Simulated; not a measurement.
# Simulated STM of Ir(110)-(2x1)-O added row, part 2 of 3

What would an STM show on Ir(110)-(2x1)-O added row at several biases?

Plane-wave DFT, r2SCAN, built-in PAW (the session's first sound run).

So far. Step 2 (Relaxing the slab): The work function of the upper face is 5.43 eV.

### 3. Band densities for the images

This step: plane-wave DFT, r2SCAN, built-in PAW; Tersoff-Hamann images.

In the Tersoff-Hamann model the current follows the density of the states between the Fermi level and the bias, at the tip's place. That density is a faint tail, so the mesh is dense, empty bands are added and converged tightly, and narrow windows give the spectrum.

File input.yaml:

```yaml
crystal:
  lattice:
    - [3.84, 0.0, 0.0]
    - [0.0, 5.4305800795, 0.0]
    - [0.0, 0.0, 22.5305800795]
  atoms:
    - { symbol: Ir, position: [0.0, 0.0, 0.3772650313] }
    - { symbol: Ir, position: [0.0, 0.5, 0.3772650313] }
    - { symbol: Ir, position: [0.5, 0.25, 0.4375229126] }
    - { symbol: Ir, position: [0.5, 0.75, 0.4375229126] }
    - { symbol: Ir, position: [0.0, 0.0, 0.4935270961] }
    - { symbol: Ir, position: [0.0, 0.5, 0.4957169959] }
    - { symbol: Ir, position: [0.5, 0.2512406412, 0.5534298691] }
    - { symbol: Ir, position: [0.5, 0.7487593588, 0.5534298691] }
    - { symbol: Ir, position: [0.0, 0.0, 0.6120842363] }
    - { symbol: O, position: [0.5, 0.0, 0.6419395113] }
kpoints:
  mp_grid: { grid: [16, 12, 1] }
hamiltonian:
  xc: r2scan
scf:
  occupations: { method: fermi_dirac, width: 0.05 }
  convergence: { dr2_threshold: 1.0e-09 }
  n_extra_bands: 22
efield:
  axis: 3
  dipole_correction: true
  ramp_position: 0.97
  ramp_width: 0.06
output:
  band_densities:
    - { e_range: [-0.2, 0] }
    - { e_range: [-0.7, 0] }
    - { e_range: [-1.5, 0] }
    - { e_range: [0, 0.2] }
    - { e_range: [0, 0.7] }
    - { e_range: [0, 1.5] }
    - { e_range: [-2.0, -1.8] }
    - { e_range: [-1.8, -1.6] }
    - { e_range: [-1.6, -1.4] }
    - { e_range: [-1.4, -1.2] }
    - { e_range: [-1.2, -1.0] }
    - { e_range: [-1.0, -0.8] }
    - { e_range: [-0.8, -0.6] }
    - { e_range: [-0.6, -0.4] }
    - { e_range: [-0.4, -0.2] }
    - { e_range: [0.2, 0.4] }
    - { e_range: [0.4, 0.6] }
    - { e_range: [0.6, 0.8] }
    - { e_range: [0.8, 1.0] }
    - { e_range: [1.0, 1.2] }
    - { e_range: [1.2, 1.4] }
    - { e_range: [1.4, 1.6] }
    - { e_range: [1.6, 1.8] }
    - { e_range: [1.8, 2.0] }
  band_residual_tolerance: 0.0001
  dos: { projected: true, e_range: [-5, 4] }
  write_potential: true
  write_density: true
  volumetric_format: npy
```

The run is started by

```
dft run input.yaml --threads 4 --pin off --max-ram 6144MiB --backend cpu --events-out ev --progress --plain --runs-dir out
```

Numbers of over 12 decimals in the logs are rounded to 6 here.

What it wrote:

```text
[...]
Crystal: 10 atoms, lattice volume = 469.840 Å³
Basis set: ecut = 500 eV, 11835 PW (Γ), exchange–correlation on 120×160×720 points (64 copies of the dense FFT grid, shifted against one another)
Bands: 102, of which v1, the nominal top of the filled ones, is band 80 counted from 1 (79 counted from 0)
Symmetry: 4 space group operations
[...]
k-points: 63 of 192
[...]
SCF iter   1: F=—  HF=-108096.816185 eV  |F-HF|=—  |Δ(HF+E_count)|=         —  Δρ=1.00e-2  dr2=1.47e0  dr2_τ=3.60e-1  ethr=1.77e-3  p=-0.042 e·Å  D=-1.60e-2 V/Å  ΔV_dip=0.36 eV  dr2_dipole=3.40e-1  V_vac-E_F(+/−)=5.41/5.05 eV  ⟨swp⟩=8.0  Hψ=28557  notcnv=0  defer=243
[...]
SCF iter  16: F=-108097.059704 eV  HF=-108097.059704 eV  |F-HF|=6.69e-10  |Δ(HF+E_count)|=  4.66e-10  Δρ=1.90e-7  dr2=5.58e-10  dr2_τ=2.75e-11  ethr=1.00e-12  p=-0.053 e·Å  D=-2.04e-2 V/Å  ΔV_dip=0.46 eV  dr2_dipole=2.56e-11  V_vac-E_F(+/−)=5.43/4.97 eV  ⟨swp⟩=9.3  Hψ=19208  notcnv=0
SCF 1 converged in 16 iterations: F = -108097.059704 eV  dr2 = 5.58e-10
[...]
SCF converged after 16 iterations
[...]
Free energy (F): -108097.059704 eV
[...]
Internal energy: -108096.954286 eV  (E = F + TS)
E sigma→0 (E₀):  -108097.006995 eV
Entropy (-TS):   -0.105418 eV (-10.542 meV/atom)
Fermi energy:    3.309373 eV
Dipole field:    D = -0.020413 V/Å  (p = -0.053002 e·Å, saw-weighted, corrected)
Work function:   Φ+ = 5.4272 eV   Φ− = 4.9673 eV
[...]
--- Band table (eV; the first three rows and the last of 63) ---
  k-point 0: bands = [... 76 lower, 3.1805, 3.4389, 3.6629, 3.7222, 3.8255, 4.0047, 4.0476, 4.1954, ... 18 higher]
  k-point 1: bands = [... 76 lower, 3.1964, 3.4225, 3.6183, 3.7593, 3.7822, 3.9319, 3.9866, 4.2306, ... 18 higher]
  k-point 2: bands = [... 76 lower, 3.2053, 3.3735, 3.5038, 3.5826, 3.7128, 3.7952, 4.0216, 4.2253, ... 18 higher]
  k-point 62: bands = [... 76 lower, 2.2130, 2.6564, 2.8512, 2.9985, 3.0499, 3.2244, 3.4034, 3.5656, ... 18 higher]
--- Band densities, each state counted as filled ---
  window                                       electrons  max residual (eV)  cut levels
  e_range: [-0.2, 0]                            2.354167             2.9e-6           0
  e_range: [-0.7, 0]                            7.906250             2.9e-6           0
  e_range: [-1.5, 0]                           17.281250             2.9e-6           0
  e_range: [0, 0.2]                             2.562500             7.6e-6           0
  e_range: [0, 0.7]                             8.885417             4.8e-5           0
  e_range: [0, 1.5]                            16.437500             4.8e-5           0
  e_range: [-2, -1.8]                           2.562500             1.7e-6           0
  e_range: [-1.8, -1.6]                         2.083333             1.6e-6           0
  e_range: [-1.6, -1.4]                         2.552083             1.9e-6           0
  e_range: [-1.4, -1.2]                         2.333333             2.0e-6           0
  e_range: [-1.2, -1]                           2.291667             2.1e-6           0
  e_range: [-1, -0.8]                           2.500000             2.3e-6           0
  e_range: [-0.8, -0.6]                         1.854167             2.4e-6           0
  e_range: [-0.6, -0.4]                         2.291667             2.6e-6           0
  e_range: [-0.4, -0.2]                         2.322917             2.3e-6           0
  e_range: [0.2, 0.4]                           2.239583             1.0e-5           0
  e_range: [0.4, 0.6]                           2.947917             4.8e-5           0
  e_range: [0.6, 0.8]                           2.375000             4.2e-5           0
  e_range: [0.8, 1]                             2.552083             4.8e-5           0
  e_range: [1, 1.2]                             1.968750             3.3e-5           0
  e_range: [1.2, 1.4]                           1.166667             3.0e-5           0
  e_range: [1.4, 1.6]                           1.041667             2.1e-5           0
  e_range: [1.6, 1.8]                           0.906250             2.5e-5           0
  e_range: [1.8, 2]                             0.708333             2.1e-5           0
```

The job ended after 2.7 min (4 threads of AMD EPYC 9R14 (Zen 4), shared host; peak memory 4.8 GiB).

This step gave:

- energy at zero smearing: -108097.0070 eV
- work function, upper face: 5.427 eV
- work function, lower face: 4.967 eV
- dipole along the normal: -0.05300 e·Å
- decay constant at -0.2 V: 1.418 Å⁻¹
- decay constant at -0.7 V: 1.417 Å⁻¹
- decay constant at -1.5 V: 1.427 Å⁻¹
- decay constant at +0.2 V: 1.393 Å⁻¹
- decay constant at +0.7 V: 1.351 Å⁻¹
- decay constant at +1.5 V: 1.244 Å⁻¹
- step between the vacuum levels: 0.4599 eV

Tip height over the top atom over a1 and a2. Constant current at the density 3.398e-08 e/Å^3, sample bias +0.7 V.

Ten even steps from '0' (4.66 Å) to '9' (5.24 Å):
```
999999887766555555566778899999
999998887766555455566778889999
999888777665544444556677788899
888877766554444344445566777888
777776665544333333344556667777
666665554433222222233445556666
555554443322211111222334445555
444444332221100000112223344444
444333322111000000011122333344
333333222110000000001122233333
444333322111000000011122333344
444444332221100000112223344444
555554443322211111222334445555
666665554433222222233445556666
777776665544333333344556667777
888877766554444344445566777888
999888777665544444556677788899
999998887766555455566778889999
999999887766555555566778899999
999999887766555555566778899999
```
Columns: a1 from 0 to 0.967; rows upwards: a2 from 0 to 0.95.

Tip height over the top atom over a1 and a2. Constant current at the density 1.808e-05 e/Å^3, sample bias +1.5 V.

Values in Å, 12 rows by 16 columns, each cell a mean:
```
3.32 3.30 3.26 3.21 3.14 3.07 3.02 2.98 2.97 2.99 3.04 3.11 3.18 3.24 3.28 3.31
3.26 3.24 3.20 3.15 3.08 3.01 2.95 2.91 2.90 2.92 2.97 3.04 3.11 3.18 3.22 3.25
3.15 3.14 3.10 3.05 2.97 2.90 2.83 2.78 2.77 2.80 2.86 2.93 3.01 3.07 3.12 3.15
3.00 2.98 2.94 2.88 2.81 2.72 2.65 2.59 2.58 2.61 2.68 2.76 2.84 2.91 2.96 2.99
2.84 2.82 2.79 2.73 2.65 2.57 2.49 2.43 2.42 2.45 2.52 2.61 2.69 2.76 2.81 2.84
2.74 2.72 2.69 2.63 2.56 2.48 2.40 2.34 2.33 2.36 2.43 2.52 2.59 2.66 2.71 2.74
2.79 2.77 2.74 2.68 2.61 2.52 2.44 2.38 2.37 2.41 2.48 2.56 2.64 2.71 2.76 2.78
2.94 2.92 2.88 2.82 2.75 2.66 2.58 2.53 2.51 2.55 2.62 2.70 2.78 2.85 2.90 2.93
3.09 3.07 3.03 2.98 2.91 2.82 2.75 2.70 2.69 2.72 2.78 2.86 2.94 3.01 3.05 3.08
3.22 3.21 3.17 3.12 3.05 2.97 2.91 2.87 2.86 2.88 2.94 3.01 3.08 3.14 3.19 3.22
3.30 3.28 3.25 3.19 3.12 3.05 2.99 2.96 2.95 2.97 3.02 3.09 3.16 3.22 3.26 3.29
3.33 3.32 3.28 3.23 3.16 3.09 3.03 3.00 2.99 3.01 3.06 3.12 3.19 3.25 3.30 3.33
```
Columns: a1 from 0 to 0.967; rows upwards: a2 from 0 to 0.95.

Tip height over the top atom over a1 and a2. Constant current at the density 1.679e-06 e/Å^3, sample bias -0.2 V.

Values in Å, 12 rows by 16 columns, each cell a mean:
```
3.36 3.34 3.30 3.24 3.15 3.04 2.91 2.80 2.77 2.85 2.97 3.09 3.19 3.27 3.32 3.35
3.29 3.27 3.23 3.17 3.09 2.98 2.88 2.79 2.77 2.82 2.93 3.03 3.13 3.20 3.26 3.28
3.18 3.16 3.12 3.06 2.98 2.89 2.79 2.73 2.71 2.75 2.84 2.93 3.02 3.10 3.15 3.17
3.00 2.99 2.95 2.88 2.81 2.71 2.62 2.56 2.55 2.59 2.66 2.76 2.84 2.92 2.97 3.00
2.82 2.80 2.76 2.70 2.61 2.51 2.41 2.35 2.33 2.37 2.46 2.56 2.65 2.73 2.78 2.82
2.70 2.68 2.63 2.56 2.47 2.36 2.25 2.17 2.15 2.20 2.30 2.41 2.52 2.60 2.66 2.69
2.76 2.74 2.70 2.63 2.54 2.44 2.34 2.26 2.24 2.29 2.38 2.49 2.59 2.67 2.72 2.75
2.93 2.92 2.88 2.81 2.73 2.64 2.55 2.48 2.47 2.51 2.59 2.68 2.77 2.85 2.90 2.93
3.11 3.09 3.05 2.99 2.91 2.82 2.73 2.67 2.65 2.69 2.77 2.86 2.95 3.02 3.07 3.10
3.26 3.24 3.20 3.14 3.06 2.96 2.85 2.77 2.76 2.81 2.90 3.00 3.10 3.17 3.22 3.25
3.34 3.32 3.28 3.22 3.13 3.02 2.90 2.80 2.78 2.84 2.96 3.07 3.17 3.25 3.30 3.33
3.37 3.35 3.32 3.25 3.16 3.05 2.92 2.80 2.77 2.85 2.98 3.10 3.21 3.28 3.34 3.37
```
Columns: a1 from 0 to 0.967; rows upwards: a2 from 0 to 0.95.

Tip height over the top atom over a1 and a2. Constant current at the density 1.573e-05 e/Å^3, sample bias -1.5 V.

Values in Å, 12 rows by 16 columns, each cell a mean:
```
3.26 3.25 3.23 3.20 3.16 3.13 3.10 3.08 3.08 3.09 3.11 3.14 3.18 3.22 3.24 3.26
3.21 3.20 3.17 3.14 3.10 3.06 3.03 3.01 3.01 3.02 3.04 3.08 3.12 3.16 3.18 3.20
3.11 3.10 3.07 3.04 2.99 2.95 2.91 2.89 2.88 2.90 2.93 2.97 3.01 3.05 3.08 3.10
2.94 2.93 2.90 2.86 2.82 2.76 2.72 2.69 2.68 2.70 2.74 2.79 2.84 2.88 2.92 2.94
2.77 2.75 2.72 2.68 2.63 2.57 2.52 2.48 2.47 2.49 2.54 2.60 2.65 2.70 2.74 2.76
2.64 2.63 2.60 2.55 2.50 2.43 2.38 2.34 2.33 2.35 2.40 2.46 2.52 2.57 2.61 2.63
2.70 2.69 2.66 2.62 2.56 2.50 2.45 2.41 2.40 2.42 2.47 2.53 2.59 2.64 2.68 2.70
2.88 2.86 2.84 2.80 2.74 2.69 2.64 2.61 2.60 2.62 2.66 2.72 2.77 2.82 2.85 2.87
3.04 3.03 3.00 2.97 2.92 2.87 2.83 2.81 2.80 2.82 2.85 2.90 2.94 2.98 3.02 3.04
3.17 3.16 3.14 3.11 3.07 3.03 2.99 2.97 2.97 2.98 3.01 3.04 3.09 3.12 3.15 3.17
3.25 3.24 3.21 3.18 3.14 3.11 3.08 3.06 3.06 3.07 3.09 3.12 3.16 3.20 3.23 3.24
3.28 3.27 3.25 3.21 3.18 3.14 3.12 3.10 3.10 3.11 3.13 3.16 3.20 3.23 3.26 3.27
```
Columns: a1 from 0 to 0.967; rows upwards: a2 from 0 to 0.95.

Density over a1 and a2. Constant height 5 Å over the top atom, sample bias +1.5 V.

Values in units of 1e-7 e/Å³, 12 rows by 16 columns, each cell a mean:
```
1.9 1.9 1.8 1.7 1.6 1.4 1.3 1.3 1.3 1.3 1.4 1.5 1.6 1.7 1.8 1.9
1.8 1.7 1.7 1.5 1.4 1.3 1.2 1.2 1.2 1.2 1.3 1.4 1.5 1.6 1.7 1.7
1.5 1.5 1.4 1.4 1.3 1.2 1.1 1.1 1.0 1.1 1.1 1.2 1.3 1.4 1.5 1.5
1.3 1.3 1.2 1.1 1.1 1.0 0.9 0.9 0.9 0.9 1.0 1.0 1.1 1.2 1.2 1.3
1.1 1.1 1.1 1.0 0.9 0.9 0.8 0.8 0.8 0.8 0.9 0.9 1.0 1.0 1.1 1.1
1.0 1.0 1.0 0.9 0.9 0.8 0.8 0.8 0.8 0.8 0.8 0.9 0.9 1.0 1.0 1.0
1.1 1.1 1.0 1.0 0.9 0.9 0.8 0.8 0.8 0.8 0.8 0.9 0.9 1.0 1.0 1.1
1.2 1.2 1.1 1.1 1.0 1.0 0.9 0.9 0.9 0.9 0.9 1.0 1.0 1.1 1.2 1.2
1.4 1.4 1.3 1.3 1.2 1.1 1.0 1.0 1.0 1.0 1.1 1.1 1.2 1.3 1.4 1.4
1.7 1.7 1.6 1.5 1.4 1.3 1.2 1.1 1.1 1.2 1.2 1.3 1.4 1.5 1.6 1.7
1.9 1.8 1.8 1.6 1.5 1.4 1.3 1.2 1.2 1.3 1.3 1.4 1.6 1.7 1.8 1.9
2.0 1.9 1.8 1.7 1.6 1.5 1.4 1.3 1.3 1.3 1.4 1.5 1.6 1.8 1.9 2.0
```
Columns: a1 from 0 to 0.967; rows upwards: a2 from 0 to 0.95.

Table of local density of states 4 A over the top atom by energy, zero at the Fermi level; values in e/(Å³ eV):

```csv
energy (eV),mean over the cell,over O (atom 10),over Ir (atom 9)
-1.90,2.5e-7,3.9e-7,3.7e-7
-1.70,2.3e-7,4.5e-7,2.9e-7
-1.50,5.1e-7,1.1e-6,7.6e-7
-1.30,5.0e-7,7.1e-7,9.2e-7
-1.10,6.7e-7,9.1e-7,1.4e-6
-0.90,1.3e-6,1.9e-6,2.3e-6
-0.70,4.1e-7,3.9e-7,8.9e-7
-0.50,4.3e-7,4.4e-7,7.7e-7
-0.30,3.9e-7,3.1e-7,8.3e-7
-0.10,4.8e-7,2.9e-7,1.3e-6
0.10,4.5e-7,4.8e-7,9.9e-7
0.30,6.1e-7,3.8e-7,1.7e-6
0.50,7.9e-7,6.1e-7,1.9e-6
0.70,1.1e-6,1.3e-6,2.3e-6
0.90,1.6e-6,1.5e-6,3.1e-6
1.10,6.2e-7,6.3e-7,1.4e-6
1.30,7.2e-7,7.7e-7,1.0e-6
1.50,3.4e-6,3.9e-6,4.4e-6
1.70,1.2e-5,1.7e-5,1.4e-5
1.90,4.3e-6,6.8e-6,5.4e-6
```

States from -0.2 to 0 eV. The planar mean of the window's density by height over the top atom:

```
height over the top atom (Å)  planar mean of the window's density (e/Å³)
                        1.50                                      1.3e-4
                        1.75                                      6.4e-5
                        2.00                                      3.1e-5
                        2.25                                      1.5e-5
                        2.50                                      7.2e-6
                        2.75                                      3.5e-6
                        3.00                                      1.7e-6
                        3.25                                      8.2e-7
                        3.50                                      4.0e-7
                        3.75                                      1.9e-7
                        4.00                                      9.6e-8
                        4.25                                      4.7e-8
                        4.50                                      2.3e-8
                        4.75                                      1.2e-8
                        5.00                                      5.8e-9
                        5.25                                      2.9e-9
                        5.50                                      1.5e-9
                        5.75                                     7.3e-10
                        6.00                                     3.7e-10
                        6.25                                     1.9e-10
                        6.50                                     9.4e-11
                        6.75                                     5.1e-11
```

Projected DOS per atom over height of the atomic layer and energy from the Fermi level. Layers: Ir2 Ir2 Ir2 Ir2 Ir O from below.

Ten even steps from '_' (0.06 states/eV) to '@' (2.30 states/eV), each cell a mean:
```
____________
____________
____________
____________
__..__..::..
__......::..
..::::--::__
++++**==++..
**++++++==..
##====++==..
##==--++==..
##--::++++..
**----==%%__
**--==++@@..
%%====++**..
##::----**__
==----==**__
##**++##++..
****++**::..
++======::__
========::..
==++--==::--
```
Columns: height of the atomic layer (Å) from 8.5 to 14.5 (not evenly spaced); rows upwards: energy from the Fermi level (eV) from -4.97 to 3.92.

Band density in the cb plane at fractional x = 0.500, with atoms of Ir and O within 0.2 Å of it.

Ten steps, logarithmic in the rise over the least value, from '0' (0.00 Å⁻³) to '9' (0.14 Å⁻³), each cell a mean:
```
00011112234432023444227984100000000000000000
00011122467775146777525764100000000000000000
00001123578896258888632332000000000000000000
00001124688875258888742110000000000000000000
00011124688774257878642000000000000000000000
00011112455553135655431000000000000000000000
00011111122221012333211000000000000000000000
00011111344432123444321000000000000000000000
00011123577764246777631000000000000000000000
00001124798874258888742100000000000000000000
00001124678886258888631211000000000000000000
00001123577886247888623543100000000000000000
00011122355553125565326984100000000000000000
00011111223221012332126984100000000000000000
```
Columns run along c (16.0 Å, from fractional 0.27 to 0.98 of the cell), rows up along b (5.4 Å). Atoms in or near the plane, at fractional coordinates: Ir at (0.44, 0.25), Ir at (0.44, 0.75), Ir at (0.55, 0.25), Ir at (0.55, 0.75), O at (0.64, 0.00).

Band density in the cb plane at fractional x = 0.500, with atoms of Ir and O within 0.2 Å of it.

Ten steps, logarithmic in the rise over the least value, from '0' (0.00 Å⁻³) to '9' (0.32 Å⁻³), each cell a mean:
```
00122332345543124565337985200000000000000000
00122233578885247888635664100000000000000000
00112234688997369999742321000000000000000000
00111235799986369999852110000000000000000000
00111224799885369999752100000000000000000000
00112223567653246776542100000000000000000000
00112221234321123444321000000000000000000000
00112222355542135655431100000000000000000000
00111224688874358988642100000000000000000000
00111235799885369999852100000000000000000000
00111234688996369999742211000000000000000000
00112234688996358999733442100000000000000000
00122333466664236677536875200000000000000000
00123332234332124444237985200000000000000000
```
Columns run along c (16.0 Å, from fractional 0.27 to 0.98 of the cell), rows up along b (5.4 Å). Atoms in or near the plane, at fractional coordinates: Ir at (0.44, 0.25), Ir at (0.44, 0.75), Ir at (0.55, 0.25), Ir at (0.55, 0.75), O at (0.64, 0.00).

Band density in the cb plane at fractional x = 0.500, with atoms of Ir and O within 0.2 Å of it.

Ten steps, logarithmic in the rise over the least value, from '0' (0.00 Å⁻³) to '9' (0.76 Å⁻³), each cell a mean:
```
00112222345543124565337986310000000000000000
00112223577875247788634653100000000000000000
00011234688886359999742221000000000000000000
00011224688885368998742100000000000000000000
00011224688875369988742100000000000000000000
00011222466653246766542100000000000000000000
00112221233332123444431000000000000000000000
00011222345542135555432100000000000000000000
00011223578774358977642100000000000000000000
00011224688885369998752100000000000000000000
00011234678886368998742111000000000000000000
00011224688885258899733432100000000000000000
00112223456664235677536775200000000000000000
00112222234432123454238996310000000000000000
```
Columns run along c (16.0 Å, from fractional 0.27 to 0.98 of the cell), rows up along b (5.4 Å). Atoms in or near the plane, at fractional coordinates: Ir at (0.44, 0.25), Ir at (0.44, 0.75), Ir at (0.55, 0.25), Ir at (0.55, 0.75), O at (0.64, 0.00).

By hand: a state at energy E under a flat barrier decays with κ = 0.512 √(barrier in eV) Å⁻¹. For the window at +0.2 V the mean barrier is 5.43 − (+0.10) = 5.33 eV, so κ = 1.18 Å⁻¹ for states at the zone centre; the fit gives 1.39 Å⁻¹. It is larger, as for states with momentum along the surface, which decay faster.

Over the biases and setpoints the corrugation runs from 0.42 to 1.3 Å.

(Continued in part 3 of 3.)

[Logs are printed without paths, hosts, clocks, repeated set-up lines and the standing remarks that a program may print on its own settings, such as how far it seeks lower states.]

[Hosts, paths, dates, database ids (printed as entryN), source tags and the programs' standing remarks are cut or masked in the printed files.]
